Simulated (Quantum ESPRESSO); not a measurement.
# Carriers in Na3SBr (invented, antiperovskite type), part 4 of 6

Wanted: the gap, valleys, effective masses and constant-relaxation-time transport of Na3SBr (invented, antiperovskite type).

Quantum ESPRESSO 7.5; DFT LDA, scalar-relativistic, plane waves, GBRV ultrasoft pseudopotentials.

So far, gap on the ground-state mesh (eV): step 2 (a first look on a coarse mesh) 1.94; step 3 (relaxing cell and atoms, occupations fixed, SCF threshold …) 2.40. The relaxed cell has a = 5.106 Å (conventional setting).

### 5. Band mesh and path

A mesh of 10×10×10 points at fixed density shows where the extrema lie and feeds the interpolation.

nscf.in reads:

```
&CONTROL
  verbosity = 'high'
  calculation = 'nscf'
  prefix      = 'x'
  outdir      = './tmp'
  pseudo_dir  = './pseudo'
/
&SYSTEM
  nbnd = 31
  ibrav       = 0
  nat         = 5
  ntyp        = 3
  ecutwfc     = 45.0
  ecutrho     = 270.0
  occupations = 'fixed'
/
&ELECTRONS
  diago_full_acc = .true.
  diago_thr_init = 1.0d-9
  conv_thr         = 1.0d-12
  mixing_beta      = 0.7
  electron_maxstep = 100
/
ATOMIC_SPECIES
 Br     79.9040  Br.upf
 S      32.0600  S.upf
 Na     22.9898  Na.upf
CELL_PARAMETERS angstrom
     5.105596298    0.000000000    0.000000000
     0.000000000    5.105596298    0.000000000
     0.000000000    0.000000000    5.105596298
ATOMIC_POSITIONS crystal
 Br     0.000000000   0.000000000   0.000000000
 S      0.500000000   0.500000000   0.500000000
 Na     0.500000000   0.500000000   0.000000000
 Na     0.500000000   0.000000000   0.500000000
 Na     0.000000000   0.500000000   0.500000000
K_POINTS automatic
 10 10 10 0 0 0
```

On the command line:

```sh
$ OMP_NUM_THREADS=1 mpirun -n 4 pw.x -nk 4 -in nscf.in > nscf.out
```

What it wrote:

```text
[banner, memory and clock lines left out]
Program PWSCF v.7.5

     Atomic positions and unit cell read from directory:
     ./tmp/x.save/

     Message from routine setup:
     using ibrav=0 with symmetry is DISCOURAGED, use correct ibrav instead

     G-vector sticks info

     bravais-lattice index     =            0
     lattice parameter (alat)  =       9.6482  a.u.
     unit-cell volume          =     898.1234 (a.u.)^3
     number of atoms/cell      =            5
     number of atomic types    =            3
     number of electrons       =        40.00
     number of Kohn-Sham states=           31
     kinetic-energy cutoff     =      45.0000  Ry
     charge density cutoff     =     270.0000  Ry
     Exchange-correlation=  SLA  PZ   NOGX NOGC
                           (   1   1   0   0   0   0   0)

     celldm(1)=   9.648179  celldm(2)=   0.000000  celldm(3)=   0.000000
     celldm(4)=   0.000000  celldm(5)=   0.000000  celldm(6)=   0.000000

     crystal axes: (cart. coord. in units of alat)
               a(1) = (   1.000000   0.000000   0.000000 )
               a(2) = (   0.000000   1.000000   0.000000 )
               a(3) = (   0.000000   0.000000   1.000000 )

     reciprocal axes: (cart. coord. in units 2 pi/alat)
               b(1) = (  1.000000  0.000000  0.000000 )
               b(2) = (  0.000000  1.000000  0.000000 )
               b(3) = (  0.000000  0.000000  1.000000 )

     PseudoPot. # 1 for Br read from file:
     ./pseudo/Br.upf
     Pseudo is Ultrasoft + core correction, Zval =  7.0
     Using radial grid of  879 points,  6 beta functions with:
                l(1) =   0
                l(2) =   0
                l(3) =   1
                l(4) =   1
                l(5) =   2
                l(6) =   2
     Q(r) pseudized with  8 coefficients,  rinner =    1.100   1.100   1.100
                                                       1.100   1.100

     PseudoPot. # 2 for S  read from file:
     ./pseudo/S.upf
     Pseudo is Ultrasoft + core correction, Zval =  6.0
     Using radial grid of  907 points,  6 beta functions with:
                l(1) =   0
                l(2) =   0
                l(3) =   1
                l(4) =   1
                l(5) =   2
                l(6) =   2
     Q(r) pseudized with  8 coefficients,  rinner =    1.300   1.300   1.300
                                                       1.300   1.300

     PseudoPot. # 3 for Na read from file:
     ./pseudo/Na.upf
     Pseudo is Ultrasoft, Zval =  9.0
     Using radial grid of  819 points,  5 beta functions with:
                l(1) =   0
                l(2) =   0
                l(3) =   1
                l(4) =   1
                l(5) =   2
     Q(r) pseudized with  8 coefficients,  rinner =    1.250   1.250   1.250
                                                       1.250   1.250

     atomic species   valence    mass     pseudopotential
     Br                7.00    79.90400     Br( 1.00)
     S                 6.00    32.06000     S ( 1.00)
     Na                9.00    22.98980     Na( 1.00)

     48 Sym. Ops., with inversion, found

   Cartesian axes

     site n.     atom                  positions (alat units)
         1        Br     tau(   1) = (   0.0000000   0.0000000   0.0000000  )
         2        S      tau(   2) = (   0.5000000   0.5000000   0.5000000  )
         3        Na     tau(   3) = (   0.5000000   0.5000000   0.0000000  )
         4        Na     tau(   4) = (   0.5000000   0.0000000   0.5000000  )
         5        Na     tau(   5) = (   0.0000000   0.5000000   0.5000000  )

   Crystallographic axes

     site n.     atom                  positions (cryst. coord.)
         1        Br     tau(   1) = (  0.0000000  0.0000000  0.0000000  )
         2        S      tau(   2) = (  0.5000000  0.5000000  0.5000000  )
         3        Na     tau(   3) = (  0.5000000  0.5000000  0.0000000  )
         4        Na     tau(   4) = (  0.5000000  0.0000000  0.5000000  )
         5        Na     tau(   5) = (  0.0000000  0.5000000  0.5000000  )

     number of k points=    56
                       cart. coord. in units 2pi/alat
        k(    1) = (   0.0000000   0.0000000   0.0000000), wk =   0.0020000
        k(    2) = (   0.0000000   0.0000000   0.1000000), wk =   0.0120000
        k(    3) = (   0.0000000   0.0000000   0.2000000), wk =   0.0120000
        k(    4) = (   0.0000000   0.0000000   0.3000000), wk =   0.0120000
        k(    5) = (   0.0000000   0.0000000   0.4000000), wk =   0.0120000
        k(    6) = (   0.0000000   0.0000000  -0.5000000), wk =   0.0060000
        [...]

                       cryst. coord.
        k(    1) = (   0.0000000   0.0000000   0.0000000), wk =   0.0020000
        k(    2) = (   0.0000000   0.0000000   0.1000000), wk =   0.0120000
        k(    3) = (   0.0000000   0.0000000   0.2000000), wk =   0.0120000
        k(    4) = (   0.0000000   0.0000000   0.3000000), wk =   0.0120000
        k(    5) = (   0.0000000   0.0000000   0.4000000), wk =   0.0120000
        k(    6) = (   0.0000000   0.0000000  -0.5000000), wk =   0.0060000
        [...]

     Dense  grid:    67283 G-vectors     FFT dimensions: (  54,  54,  54)

     Smooth grid:    36449 G-vectors     FFT dimensions: (  45,  45,  45)

     Dynamical RAM for                 wfc:       2.17 MB

     Dynamical RAM for     wfc (w. buffer):       2.17 MB

     Dynamical RAM for           str. fact:       3.08 MB

     Dynamical RAM for           local pot:       0.00 MB

     Dynamical RAM for          nlocal pot:       5.24 MB

     Dynamical RAM for                qrad:       3.96 MB

     Dynamical RAM for          rho,v,vnew:       6.68 MB

     Dynamical RAM for           G-vectors:       4.13 MB

     Dynamical RAM for          h,s,v(r/c):       0.18 MB

     Dynamical RAM for          <psi|beta>:       0.04 MB

     Dynamical RAM for                 psi:       4.33 MB

     Dynamical RAM for                hpsi:       4.33 MB

     Dynamical RAM for                spsi:       4.33 MB

     Dynamical RAM for      wfcinit/wfcrot:       4.35 MB

     Dynamical RAM for           addusdens:      49.28 MB

     The potential is recalculated from file :
     ./tmp/x.save/charge-density

     Starting wfcs are   23 randomized atomic wfcs +    8 random wfcs

     Band Structure Calculation
     Davidson diagonalization with overlap

     Computing kpt #:     1  of    14 on this pool

     Computing kpt #:     2  of    14 on this pool

     Computing kpt #:     3  of    14 on this pool

     Computing kpt #:     4  of    14 on this pool

     Computing kpt #:     5  of    14 on this pool

     Computing kpt #:     6  of    14 on this pool

     Computing kpt #:     7  of    14 on this pool

     Computing kpt #:     8  of    14 on this pool

     Computing kpt #:     9  of    14 on this pool

     Computing kpt #:    10  of    14 on this pool

     Computing kpt #:    11  of    14 on this pool

     Computing kpt #:    12  of    14 on this pool

     Computing kpt #:    13  of    14 on this pool

     Computing kpt #:    14  of    14 on this pool

     ethr =  1.00E-09,  avg # of iterations = 46.4

     End of band structure calculation

          k = 0.0000 0.0000 0.0000 (  4625 PWs)   bands (ev):

   -48.4577 -48.4539 -48.4539 -20.9976 -20.9976 -20.9976 -20.9840 -20.9840
   -20.9840 -20.9318 -20.9318 -20.9318 -12.0018  -8.7734  -0.2684  -0.2684
    -0.2684   1.0911   1.0911   1.0911   3.4944   6.1308   6.1308   9.0962
     9.0962   9.0962  10.4807  10.4807  10.4807  11.6361  11.6361

          k = 0.0000 0.0000 0.1000 (  4605 PWs)   bands (ev):

   -48.4576 -48.4540 -48.4539 -20.9971 -20.9971 -20.9971 -20.9841 -20.9841
   -20.9840 -20.9329 -20.9321 -20.9321 -11.9998  -8.7662  -0.3056  -0.2526
    -0.2526   0.9669   1.0716   1.0716   3.6800   6.1861   6.2438   9.0030
     9.0030   9.1470  10.3130  10.3199  10.3199  10.8090  11.8853

          k = 0.0000 0.0000 0.2000 (  4597 PWs)   bands (ev):

   -48.4573 -48.4542 -48.4539 -20.9958 -20.9958 -20.9957 -20.9846 -20.9846
   -20.9841 -20.9358 -20.9329 -20.9329 -11.9948  -8.7473  -0.3960  -0.2086
    -0.2086   0.6899   1.0180   1.0180   4.1424   6.3490   6.5126   8.8235
     8.8235   9.2976   9.9375   9.9563   9.9563   9.9717  12.2679

          k = 0.0000 0.0000 0.3000 (  4589 PWs)   bands (ev):

   -48.4570 -48.4546 -48.4539 -20.9940 -20.9940 -20.9937 -20.9854 -20.9854
   -20.9842 -20.9397 -20.9339 -20.9339 -11.9885  -8.7237  -0.4946  -0.1481
    -0.1481   0.4024   0.9453   0.9453   4.7404   6.6077   6.7108   8.6867
     8.6867   9.1639   9.5388   9.5702   9.5702   9.8092  11.8094

     [... levels at further points cut ...]
          k =-0.5000-0.5000-0.5000 (  4632 PWs)   bands (ev):

   -48.4552 -48.4552 -48.4552 -21.0030 -21.0030 -21.0030 -20.9997 -20.9720
   -20.9720 -20.9720 -20.9164 -20.9164 -11.9563  -8.5164  -0.4528  -0.4528
    -0.4528   0.2666   0.2666   0.2666   7.2788   7.2788   7.2788   7.8259
     7.8259   7.8259   9.6001  10.2262  12.4130  12.4130  12.9748

     highest occupied, lowest unoccupied level (ev):     1.0911    3.4944

     XML data file, pseudopotentials, collected wavefunctions
```

Run time: 21 s. Hardware: 4 MPI ranks of Intel Xeon Platinum 8488C (Sapphire Rapids), shared host; peak memory 0.11 GiB; 83 s of CPU time.

This step gave:

```yaml
gap_on_the_band_mesh: 2.403 eV
```

### 6. Bands along a path

The levels are followed along a path through the zone.

A path through the symmetry points, for the eye.

bands.in, as its differences from nscf.in of step 5:

```diff
@@ -2,3 +2,3 @@
   verbosity = 'high'
-  calculation = 'nscf'
+  calculation = 'bands'
   prefix      = 'x'
@@ -37,3 +37,12 @@
  Na     0.000000000   0.500000000   0.500000000
-K_POINTS automatic
- 10 10 10 0 0 0
+K_POINTS crystal
+ 50
+   0.000000000  0.000000000  0.000000000 1
+   0.000000000  0.062500000  0.000000000 1
+   0.000000000  0.125000000  0.000000000 1
+   0.000000000  0.187500000  0.000000000 1
+   0.000000000  0.250000000  0.000000000 1
+   0.000000000  0.312500000  0.000000000 1
+   0.000000000  0.375000000  0.000000000 1
+   0.000000000  0.437500000  0.000000000 1
+      [... 42 more points cut here ...]
```

On the command line:

```sh
$ OMP_NUM_THREADS=1 mpirun -n 4 pw.x -nk 4 -in bands.in > bands.out
```

What it wrote:

```text
[banner, memory and clock lines left out]
Program PWSCF v.7.5

     Atomic positions and unit cell read from directory:
     ./tmp/x.save/

     Message from routine setup:
     using ibrav=0 with symmetry is DISCOURAGED, use correct ibrav instead

     G-vector sticks info

     bravais-lattice index     =            0
     lattice parameter (alat)  =       9.6482  a.u.
     unit-cell volume          =     898.1234 (a.u.)^3
     number of atoms/cell      =            5
     number of atomic types    =            3
     number of electrons       =        40.00
     number of Kohn-Sham states=           31
     kinetic-energy cutoff     =      45.0000  Ry
     charge density cutoff     =     270.0000  Ry
     Exchange-correlation=  SLA  PZ   NOGX NOGC
                           (   1   1   0   0   0   0   0)

     celldm(1)=   9.648179  celldm(2)=   0.000000  celldm(3)=   0.000000
     celldm(4)=   0.000000  celldm(5)=   0.000000  celldm(6)=   0.000000

     crystal axes: (cart. coord. in units of alat)
               a(1) = (   1.000000   0.000000   0.000000 )
               a(2) = (   0.000000   1.000000   0.000000 )
               a(3) = (   0.000000   0.000000   1.000000 )

     reciprocal axes: (cart. coord. in units 2 pi/alat)
               b(1) = (  1.000000  0.000000  0.000000 )
               b(2) = (  0.000000  1.000000  0.000000 )
               b(3) = (  0.000000  0.000000  1.000000 )

     PseudoPot. # 1 for Br read from file:
     ./pseudo/Br.upf
     Pseudo is Ultrasoft + core correction, Zval =  7.0
     Using radial grid of  879 points,  6 beta functions with:
                l(1) =   0
                l(2) =   0
                l(3) =   1
                l(4) =   1
                l(5) =   2
                l(6) =   2
     Q(r) pseudized with  8 coefficients,  rinner =    1.100   1.100   1.100
                                                       1.100   1.100

     PseudoPot. # 2 for S  read from file:
     ./pseudo/S.upf
     Pseudo is Ultrasoft + core correction, Zval =  6.0
     Using radial grid of  907 points,  6 beta functions with:
                l(1) =   0
                l(2) =   0
                l(3) =   1
                l(4) =   1
                l(5) =   2
                l(6) =   2
     Q(r) pseudized with  8 coefficients,  rinner =    1.300   1.300   1.300
                                                       1.300   1.300

     PseudoPot. # 3 for Na read from file:
     ./pseudo/Na.upf
     Pseudo is Ultrasoft, Zval =  9.0
     Using radial grid of  819 points,  5 beta functions with:
                l(1) =   0
                l(2) =   0
                l(3) =   1
                l(4) =   1
                l(5) =   2
     Q(r) pseudized with  8 coefficients,  rinner =    1.250   1.250   1.250
                                                       1.250   1.250

     atomic species   valence    mass     pseudopotential
     Br                7.00    79.90400     Br( 1.00)
     S                 6.00    32.06000     S ( 1.00)
     Na                9.00    22.98980     Na( 1.00)

     48 Sym. Ops., with inversion, found

   Cartesian axes

     site n.     atom                  positions (alat units)
         1        Br     tau(   1) = (   0.0000000   0.0000000   0.0000000  )
         2        S      tau(   2) = (   0.5000000   0.5000000   0.5000000  )
         3        Na     tau(   3) = (   0.5000000   0.5000000   0.0000000  )
         4        Na     tau(   4) = (   0.5000000   0.0000000   0.5000000  )
         5        Na     tau(   5) = (   0.0000000   0.5000000   0.5000000  )

   Crystallographic axes

     site n.     atom                  positions (cryst. coord.)
         1        Br     tau(   1) = (  0.0000000  0.0000000  0.0000000  )
         2        S      tau(   2) = (  0.5000000  0.5000000  0.5000000  )
         3        Na     tau(   3) = (  0.5000000  0.5000000  0.0000000  )
         4        Na     tau(   4) = (  0.5000000  0.0000000  0.5000000  )
         5        Na     tau(   5) = (  0.0000000  0.5000000  0.5000000  )

     number of k points=    50
                       cart. coord. in units 2pi/alat
        k(    1) = (   0.0000000   0.0000000   0.0000000), wk =   0.0400000
        k(    2) = (   0.0000000   0.0625000   0.0000000), wk =   0.0400000
        k(    3) = (   0.0000000   0.1250000   0.0000000), wk =   0.0400000
        k(    4) = (   0.0000000   0.1875000   0.0000000), wk =   0.0400000
        k(    5) = (   0.0000000   0.2500000   0.0000000), wk =   0.0400000
        k(    6) = (   0.0000000   0.3125000   0.0000000), wk =   0.0400000
        [...]

                       cryst. coord.
        k(    1) = (   0.0000000   0.0000000   0.0000000), wk =   0.0400000
        k(    2) = (   0.0000000   0.0625000   0.0000000), wk =   0.0400000
        k(    3) = (   0.0000000   0.1250000   0.0000000), wk =   0.0400000
        k(    4) = (   0.0000000   0.1875000   0.0000000), wk =   0.0400000
        k(    5) = (   0.0000000   0.2500000   0.0000000), wk =   0.0400000
        k(    6) = (   0.0000000   0.3125000   0.0000000), wk =   0.0400000
        [...]

     Dense  grid:    67283 G-vectors     FFT dimensions: (  54,  54,  54)

     Smooth grid:    36449 G-vectors     FFT dimensions: (  45,  45,  45)

     Dynamical RAM for                 wfc:       2.17 MB

     Dynamical RAM for     wfc (w. buffer):       2.17 MB

     Dynamical RAM for           str. fact:       3.08 MB

     Dynamical RAM for           local pot:       0.00 MB

     Dynamical RAM for          nlocal pot:       5.24 MB

     Dynamical RAM for                qrad:       3.96 MB

     Dynamical RAM for          rho,v,vnew:       6.68 MB

     Dynamical RAM for           G-vectors:       4.13 MB

     Dynamical RAM for          h,s,v(r/c):       0.18 MB

     Dynamical RAM for          <psi|beta>:       0.04 MB

     Dynamical RAM for                 psi:       4.33 MB

     Dynamical RAM for                hpsi:       4.33 MB

     Dynamical RAM for                spsi:       4.33 MB

     Dynamical RAM for      wfcinit/wfcrot:       4.35 MB

     Dynamical RAM for           addusdens:      49.28 MB

     The potential is recalculated from file :
     ./tmp/x.save/charge-density

     Starting wfcs are   23 randomized atomic wfcs +    8 random wfcs

     Band Structure Calculation
     Davidson diagonalization with overlap

     Computing kpt #:     1  of    13 on this pool

     Computing kpt #:     2  of    13 on this pool

     Computing kpt #:     3  of    13 on this pool

     Computing kpt #:     4  of    13 on this pool

     Computing kpt #:     5  of    13 on this pool

     Computing kpt #:     6  of    13 on this pool

     Computing kpt #:     7  of    13 on this pool

     Computing kpt #:     8  of    13 on this pool

     Computing kpt #:     9  of    13 on this pool

     Computing kpt #:    10  of    13 on this pool

     Computing kpt #:    11  of    13 on this pool

     Computing kpt #:    12  of    13 on this pool

     Computing kpt #:    13  of    13 on this pool

     ethr =  1.00E-09,  avg # of iterations = 44.2

     End of band structure calculation

          k = 0.0000 0.0000 0.0000 (  4625 PWs)   bands (ev):

   -48.4577 -48.4539 -48.4539 -20.9976 -20.9976 -20.9976 -20.9840 -20.9840
   -20.9840 -20.9318 -20.9318 -20.9318 -12.0018  -8.7734  -0.2684  -0.2684
    -0.2684   1.0911   1.0911   1.0911   3.4944   6.1308   6.1308   9.0962
     9.0962   9.0962  10.4807  10.4807  10.4807  11.6361  11.6361

          k = 0.0000 0.0625 0.0000 (  4593 PWs)   bands (ev):

   -48.4576 -48.4540 -48.4539 -20.9974 -20.9974 -20.9974 -20.9840 -20.9840
   -20.9840 -20.9322 -20.9319 -20.9319 -12.0010  -8.7706  -0.2834  -0.2622
    -0.2622   1.0399   1.0834   1.0834   3.5695   6.1525   6.1763   9.0569
     9.0569   9.1161  10.4113  10.4148  10.4148  11.1530  11.7354

          k = 0.0000 0.1250 0.0000 (  4593 PWs)   bands (ev):

   -48.4575 -48.4541 -48.4539 -20.9969 -20.9969 -20.9968 -20.9842 -20.9842
   -20.9840 -20.9335 -20.9322 -20.9322 -11.9988  -8.7624  -0.3248  -0.2439
    -0.2439   0.9056   1.0610   1.0610   3.7759   6.2170   6.3024   8.9599
     8.9599   9.1755  10.2319  10.2399  10.2399  10.5838  12.0183

          k = 0.0000 0.1875 0.0000 (  4589 PWs)   bands (ev):

   -48.4574 -48.4542 -48.4539 -20.9960 -20.9960 -20.9959 -20.9845 -20.9845
   -20.9841 -20.9354 -20.9327 -20.9327 -11.9955  -8.7501  -0.3832  -0.2153
    -0.2153   0.7275   1.0262   1.0262   4.0747   6.3231   6.4766   8.8455
     8.8455   9.2735  10.0059  10.0059  10.0126  10.0418  12.2266

     [... levels at further points cut ...]
          k = 0.5000 0.5000 0.0000 (  4540 PWs)   bands (ev):

   -48.4552 -48.4552 -48.4552 -21.0032 -20.9876 -20.9876 -20.9869 -20.9869
   -20.9722 -20.9720 -20.9391 -20.9164 -11.9672  -8.6048  -0.9017  -0.9017
    -0.0176   0.8570   0.8570   0.9024   5.2755   5.9809   7.5730   7.5730
     8.1469   8.1469  11.0451  11.1468  11.1468  11.3954  11.9272

     XML data file, pseudopotentials, collected wavefunctions
```

It took 19 s on 4 MPI ranks; peak memory 0.11 GiB; 77 s of CPU time.

Electronic bands along the path, in eV, zero at the Fermi or highest occupied level of the dense run; v1 is the highest filled band, c1 the lowest empty one:

| point | v4 | v3 | v2 | v1 | c1 | c2 | c3 | c4 |
| --- | --- | --- | --- | --- | --- | --- | --- | --- |
| Γ | -1.36 | 0.00 | 0.00 | 0.00 | 2.40 | 5.04 | 5.04 | 8.01 |
| halfway | -1.27 | -0.55 | -0.11 | -0.11 | 3.34 | 5.38 | 5.55 | 7.65 |
| X | -1.16 | -0.97 | -0.24 | -0.24 | 4.73 | 5.17 | 6.02 | 7.16 |
| halfway | -1.14 | -0.47 | -0.25 | -0.21 | 4.51 | 5.12 | 6.33 | 6.91 |
| M | -1.11 | -0.23 | -0.23 | -0.19 | 4.18 | 4.89 | 6.48 | 6.48 |
| halfway | -1.21 | -0.58 | -0.16 | -0.13 | 3.82 | 5.47 | 6.07 | 7.03 |
| Γ | -1.36 | 0.00 | 0.00 | 0.00 | 2.40 | 5.04 | 5.04 | 8.01 |
| halfway | -1.56 | -0.36 | -0.31 | -0.31 | 4.36 | 6.06 | 6.06 | 6.10 |
| R | -1.54 | -0.82 | -0.82 | -0.82 | 6.19 | 6.19 | 6.19 | 6.74 |
| halfway | -1.36 | -0.55 | -0.42 | -0.22 | 4.90 | 5.49 | 6.01 | 6.54 |
| X | -1.16 | -0.97 | -0.24 | -0.24 | 4.73 | 5.17 | 6.02 | 7.16 |
| jump to R | -1.54 | -0.82 | -0.82 | -0.82 | 6.19 | 6.19 | 6.19 | 6.74 |
| halfway | -1.34 | -0.53 | -0.48 | -0.48 | 5.01 | 5.68 | 6.26 | 6.26 |
| M | -1.11 | -0.23 | -0.23 | -0.19 | 4.18 | 4.89 | 6.48 | 6.48 |

The path shows a direct gap of 2.40 eV (valence top at Γ, conduction bottom at Γ).

[end of part 4 of 6]

[Launcher and loader lines and one remark on files are left out of these logs.]

[Logs are printed without paths, hosts, clocks, repeated set-up lines and the standing remarks that a program may print on its own settings, such as how far it seeks lower states.]

[Hosts, paths, dates, database ids (printed as entryN), source tags and the programs' standing remarks are cut or masked in the printed files.]
